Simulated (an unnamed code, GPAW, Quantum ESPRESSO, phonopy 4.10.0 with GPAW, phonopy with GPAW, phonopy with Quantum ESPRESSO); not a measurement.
# KY3 (Fm-3m): zone-centre modes from displaced atoms, part 2 of 2

Is this structure of KY3 (Fm-3m) stable at the zone centre, and do the programs agree?

Quantum ESPRESSO 7.5; DFT PBE, scalar-relativistic, plane waves, JTH PAW pseudopotentials (first level; the others are named where they enter).

So far. Step 5 (From forces to phonons, Quantum ESPRESSO PBE (own cell)): The lowest optical mode at Γ lies at 77 cm⁻¹. Step 6 (Displaced cells, GPAW PBE): The largest force components lie between 0.030 and 0.036 eV/Å.

The structure was built from a prototype and need not be the compound's stable phase.

**7. From forces to phonons, GPAW PBE**

Level of this step: DFT PBE, scalar-relativistic, plane waves, GPAW PAW setups (phonopy 4.10.0 with GPAW).

File phonons.py:

```python
import numpy as np
import phonopy

ph = phonopy.load('phonopy_disp.yaml', produce_fc=False, is_nac=False)
f = np.load('forces.npy')
ph.forces = f - f.mean(axis=1, keepdims=True)
ph.produce_force_constants()
ph.symmetrize_force_constants()
ph.run_qpoints([[0, 0, 0]])
print('THz', np.round(ph.qpoints.frequencies[0], 3))
ph.set_irreps([0, 0, 0], degeneracy_tolerance=0.05)
ph.show_irreps()
```

The run is started by

```console
> python phonons.py
```

What it wrote:

```text
THz [-0.    -0.    -0.     2.328  2.328  2.328  3.14   3.14   3.14   4.404
  4.404  4.404]

-------------------------------
  Irreducible representations
-------------------------------
q-point: [0. 0. 0.]
Point group: m-3m
Point group at q-point: m-3m

Original rotation matrices:

     1         2         3         4         5         6
 --------  --------  --------  --------  --------  --------
  1  0  0  -1  0  0   1  1  1  -1 -1 -1   0  1  0   0 -1  0
  0  1  0   0 -1  0   0  0 -1   0  0  1   1  0  0  -1  0  0
  0  0  1   0  0 -1  -1  0  0   1  0  0  -1 -1 -1   1  1  1

     7         8         9        10        11        12
 --------  --------  --------  --------  --------  --------
  0  0 -1   0  0  1   0  0  1   0  0 -1  -1  0  0   1  0  0
  1  1  1  -1 -1 -1  -1 -1 -1   1  1  1   0 -1  0   0  1  0
  0 -1  0   0  1  0   1  0  0  -1  0  0   1  1  1  -1 -1 -1

    13        14        15        16        17        18
 --------  --------  --------  --------  --------  --------
 -1 -1 -1   1  1  1   0 -1  0   0  1  0   0  0  1   0  0 -1
  0  0  1   0  0 -1  -1  0  0   1  0  0   0  1  0   0 -1  0
  0  1  0   0 -1  0   0  0 -1   0  0  1  -1 -1 -1   1  1  1

    19        20        21        22        23        24
 --------  --------  --------  --------  --------  --------
 -1  0  0   1  0  0  -1 -1 -1   1  1  1   0 -1  0   0  1  0
  0  0 -1   0  0  1   1  0  0  -1  0  0   1  1  1  -1 -1 -1
  0 -1  0   0  1  0   0  0  1   0  0 -1  -1  0  0   1  0  0

    25        26        27        28        29        30
 --------  --------  --------  --------  --------  --------
  1  0  0  -1  0  0   1  1  1  -1 -1 -1   0  1  0   0 -1  0
 -1 -1 -1   1  1  1   0 -1  0   0  1  0   0  0  1   0  0 -1
  0  1  0   0 -1  0   0  0 -1   0  0  1   1  0  0  -1  0  0

    31        32        33        34        35        36
 --------  --------  --------  --------  --------  --------
  0  0 -1   0  0  1  -1 -1 -1   1  1  1   0 -1  0   0  1  0
[...]
37        38        39        40        41        42
 --------  --------  --------  --------  --------  --------
[...]
43        44        45        46        47        48
 --------  --------  --------  --------  --------  --------
[...]
Transformation matrix:

-0.500  0.000 -0.500
 0.000  0.500  0.500
 0.500  0.500  0.000

Rotation matrices after transformation matrix:

     E         i        C4        S4       C4^2       sgh
 --------  --------  --------  --------  --------  --------
[...]
C4        S4       C4^2       sgh       C2        sgd
 --------  --------  --------  --------  --------  --------
[...]
C4^2       sgh       C2        sgd       C3        S6
 --------  --------  --------  --------  --------  --------
[...]
C2        sgd       C3        S6        C4        S4
 --------  --------  --------  --------  --------  --------
[...]
C3        S6        C2        sgd       C3        S6
 --------  --------  --------  --------  --------  --------
[...]
C4        S4        C3        S6        C4        S4
 --------  --------  --------  --------  --------  --------
[...]
0  1  0   0 -1  0   0  0  1   0  0 -1   0  0  1   0  0 -1
  1  0  0  -1  0  0   1  0  0  -1  0  0   0 -1  0   0  1  0

    C3        S6        C2        sgd       C3        S6
 --------  --------  --------  --------  --------  --------
  0 -1  0   0  1  0  -1  0  0   1  0  0   0 -1  0   0  1  0
  0  0  1   0  0 -1   0  0  1   0  0 -1   0  0 -1   0  0  1
 -1  0  0   1  0  0   0  1  0   0 -1  0   1  0  0  -1  0  0

    C2        sgd       C3        S6        C4        S4
 --------  --------  --------  --------  --------  --------
 -1  0  0   1  0  0   0  1  0   0 -1  0   1  0  0  -1  0  0
  0  0 -1   0  0  1   0  0 -1   0  0  1   0  0 -1   0  0  1
  0 -1  0   0  1  0  -1  0  0   1  0  0   0  1  0   0 -1  0

Character table:

  1 (  -0.000): T1u
    ( 3,   0.0) ( 3, 180.0) ( 1,   0.0) ( 1, 180.0) ( 1, 180.0) ( 1,   0.0)
    ( 1,   0.0) ( 1, 180.0) ( 1, 180.0) ( 1,   0.0) ( 1, 180.0) ( 1,   0.0)
    ( 1, 180.0) ( 1,   0.0) ( 1, 180.0) ( 1,   0.0) ( 0,   0.0) ( 0,   0.0)
    ( 1, 180.0) ( 1,   0.0) ( 0,   0.0) ( 0,   0.0) ( 1,   0.0) ( 1, 180.0)
    ( 0,   0.0) ( 0,   0.0) ( 1, 180.0) ( 1,   0.0) ( 0,   0.0) ( 0,   0.0)
    ( 1,   0.0) ( 1, 180.0) ( 0,   0.0) ( 0,   0.0) ( 1,   0.0) ( 1, 180.0)
    ( 0,   0.0) ( 0,   0.0) ( 1, 180.0) ( 1,   0.0) ( 0,   0.0) ( 0,   0.0)
    ( 1, 180.0) ( 1,   0.0) ( 0,   0.0) ( 0,   0.0) ( 1,   0.0) ( 1, 180.0)

  4 (   2.328): T2g
    ( 3,   0.0) ( 3,   0.0) ( 1, 180.0) ( 1, 180.0) ( 1, 180.0) ( 1, 180.0)
    ( 1, 180.0) ( 1, 180.0) ( 1, 180.0) ( 1, 180.0) ( 1,   0.0) ( 1,   0.0)
    ( 1, 180.0) ( 1, 180.0) ( 1,   0.0) ( 1,   0.0) ( 0,   0.0) ( 0,   0.0)
    ( 1,   0.0) ( 1,   0.0) ( 0,   0.0) ( 0,   0.0) ( 1, 180.0) ( 1, 180.0)
    ( 0,   0.0) ( 0,   0.0) ( 1,   0.0) ( 1,   0.0) ( 0,   0.0) ( 0,   0.0)
    ( 1, 180.0) ( 1, 180.0) ( 0,   0.0) ( 0,   0.0) ( 1, 180.0) ( 1, 180.0)
    ( 0,   0.0) ( 0,   0.0) ( 1,   0.0) ( 1,   0.0) ( 0,   0.0) ( 0,   0.0)
    ( 1,   0.0) ( 1,   0.0) ( 0,   0.0) ( 0,   0.0) ( 1, 180.0) ( 1, 180.0)

  7 (   3.140): T1u
[...]
10 (   4.404): T1u
    ( 3,   0.0) ( 3, 180.0) ( 1,   0.0) ( 1, 180.0) ( 1, 180.0) ( 1,   0.0)
    ( 1,   0.0) ( 1, 180.0) ( 1, 180.0) ( 1,   0.0) ( 1, 180.0) ( 1,   0.0)
    ( 1, 180.0) ( 1,   0.0) ( 1, 180.0) ( 1,   0.0) ( 0,   0.0) ( 0,   0.0)
    ( 1, 180.0) ( 1,   0.0) ( 0,   0.0) ( 0,   0.0) ( 1,   0.0) ( 1, 180.0)
    ( 0,   0.0) ( 0,   0.0) ( 1, 180.0) ( 1,   0.0) ( 0,   0.0) ( 0,   0.0)
    ( 1,   0.0) ( 1, 180.0) ( 0,   0.0) ( 0,   0.0) ( 1,   0.0) ( 1, 180.0)
    ( 0,   0.0) ( 0,   0.0) ( 1, 180.0) ( 1,   0.0) ( 0,   0.0) ( 0,   0.0)
    ( 1, 180.0) ( 1,   0.0) ( 0,   0.0) ( 0,   0.0) ( 1,   0.0) ( 1, 180.0)
```

Numbers from this step:

```
lowest optical zone-centre mode : 77.67 cm⁻¹
```

No LO-TO term; unit eigenvectors of the mass-weighted matrix. The modes at Γ (shares of kinetic energy by element, %):

```tsv
mode	frequency (cm⁻¹)	symmetry	K %	Y %
1	0.0	T1u	13	87
2	0.0	T1u	13	87
3	0.0	T1u	13	87
4	77.7	T2g	0	100
5	77.7	T2g	0	100
6	77.7	T2g	0	100
7	104.8	T1u	10	90
8	104.8	T1u	10	90
9	104.8	T1u	10	90
10	146.9	T1u	77	23
11	146.9	T1u	77	23
12	146.9	T1u	77	23
```

The highest optical mode goes from 146.9 cm⁻¹ in the first level to 146.9 cm⁻¹ in the same cell.

**8. Side by side: Quantum ESPRESSO PBE JTH PAW 40 (own cell) and GPAW PBE 500**

Modes are matched by rank at each shared wavevector, so modes of unlike symmetry can be paired where their order differs.

Numbers from this step:

```yaml
root_mean_square_difference: 0.49 cm⁻¹
largest_difference: 0.74 cm⁻¹
```

Mode numbers are those of the first run; the acoustic modes at Γ are left out. Frequencies side by side, by row:

```tsv
q (reciprocal lattice)	mode	Quantum ESPRESSO PBE JTH PAW 40 (own cell) (cm⁻¹)	GPAW PBE 500 (cm⁻¹)
0 0 0	4	76.93	77.67
0 0 0	5	76.93	77.67
0 0 0	6	76.93	77.67
0 0 0	7	104.3	104.8
0 0 0	8	104.3	104.8
0 0 0	9	104.3	104.8
0 0 0	10	146.9	146.9
0 0 0	11	146.9	146.9
0 0 0	12	146.9	146.9
```

The largest difference on the solved modes is 0.74 cm⁻¹, 0.50 % of the first level's highest frequency.

**9. Forces on displaced atoms, GPAW PBE dzp**

Atomic orbitals (dzp) on a grid make a smaller and less complete basis than plane waves.

This step: DFT PBE, scalar-relativistic, numerical atomic orbitals (dzp), GPAW PAW setups (GPAW 26.7.0).

File forces.py:

```python
import os
import numpy as np
from ase.io import read, write
from gpaw import GPAW, FermiDirac
from glob import glob
from ase.parallel import parprint, world

def calculator(label):
    return GPAW(mode='lcao', basis='dzp', h=0.14, xc='PBE', kpts={'size': (10, 10, 10), 'gamma': True},
                occupations=FermiDirac(0.1), convergence={'density': 1e-7}, maxiter=200, txt=label + '.txt')

forces = []
for name in sorted(glob('POSCAR-*')):
    atoms = read(name, format='vasp')
    atoms.calc = calculator(name.replace('POSCAR', 'disp'))
    forces.append(atoms.get_forces())
    parprint(name, 'energy', round(atoms.get_potential_energy(), 6), 'eV  largest force', round(float(abs(forces[-1]).max()), 5), 'eV/A', flush=True)
if world.rank == 0:
    np.save('forces.npy', np.array(forces))
```

File POSCAR:

```
K  Y 
 1.0000000000000000
    -4.1828179999999984    0.0000000000000000    4.1828179999999984
     0.0000000000000000    4.1828179999999993    4.1828179999999984
    -4.1828179999999984    4.1828180000000001    0.0000000000000000
 K   Y  
   1   3
Direct
 -0.0000000000000000  0.0000000000000000 -0.0000000000000000
  0.5000000000000000  0.4999999999999999  0.5000000000000000
  0.7500000000000000  0.7499999999999999  0.7500000000000001
  0.2500000000000000  0.2499999999999999  0.2500000000000000
```

File displace.py:

```python
import phonopy
from phonopy.interface.calculator import read_crystal_structure, write_supercells_with_displacements

cell, info = read_crystal_structure('POSCAR', interface_mode='vasp')
ph = phonopy.Phonopy(cell, supercell_matrix=[1, 1, 1], primitive_matrix='P')
ph.generate_displacements(distance=0.02)
write_supercells_with_displacements('vasp', ph.supercell, ph.supercells_with_displacements)
ph.save('phonopy_disp.yaml')
print(len(ph.supercells_with_displacements), 'displaced supercells of', len(ph.supercell), 'atoms')
```

The run is started by

```console
> python displace.py
> mpirun -n 4 gpaw python forces.py
```

What it wrote:

```text

```

The run was cut off at its time limit.

The time allotted to this level ran out, so this level gives no phonons.

**10. All levels side by side**

Results are set side by side.

Optical modes at the zone centre, no LO-TO term. Levels:

```tsv
level	volume (Å³/atom)	highest (cm⁻¹)	median (cm⁻¹)	lowest optical (cm⁻¹)	imaginary modes
Quantum ESPRESSO PBE JTH PAW 40 (own cell)	36.59	146.9	104.3	76.9	0
GPAW PBE 500	36.59	146.9	104.8	77.7	0
```

The highest mode spans 146.9 to 146.9 cm⁻¹ over the rows.

**11. Summary of results**

```yaml
space_group_after_relaxation: Fm-3m
highest_and_lowest_optical_mode_quantum_espresso_pbe_jth_paw_40_own_cell: 147 and 77 cm⁻¹
highest_and_lowest_optical_mode_gpaw_pbe_500: 147 and 78 cm⁻¹
highest_optical_zone_centre_mode_no_lo_to_term_first_level: 146.9 cm⁻¹
```

With Quantum ESPRESSO PBE the optical modes of KY3 at the zone centre run from 77 to 147 cm⁻¹, so it is stable at Γ. In the first level's cell, GPAW PBE 500 misses Quantum ESPRESSO PBE JTH PAW 40 by 0.33 % of its highest frequency (root mean square). The levels ran on unlike k meshes (10×10×10 and 8×8×8), which enters the differences in a metal. Where modes are paired by rank, a crossing of modes can hide larger changes than these shares show. No phonons were obtained from GPAW PBE dzp. No row of the table has an imaginary mode at the zone centre; other wavevectors were not solved. These are harmonic frequencies at zero temperature: anharmonic shifts and linewidths and thermal expansion are left out. In a metal the frequencies hang on the k mesh and the smearing, most of all near Kohn anomalies. The structure is a hypothetical one, built on a prototype. The electrons are smeared by 0.1 eV in the forces, which acts like an electron temperature; in a metal or semimetal, modes can move by several per cent with it and with the k mesh.

[Host names and launcher messages were left out of these logs when they were recorded.]

[Logs are printed without paths, hosts, clocks, repeated set-up lines and the standing remarks that a program may print on its own settings, such as how far it seeks lower states.]

[Hosts, paths, dates, database ids (printed as entryN), source tags and the programs' standing remarks are cut or masked in the printed files.]
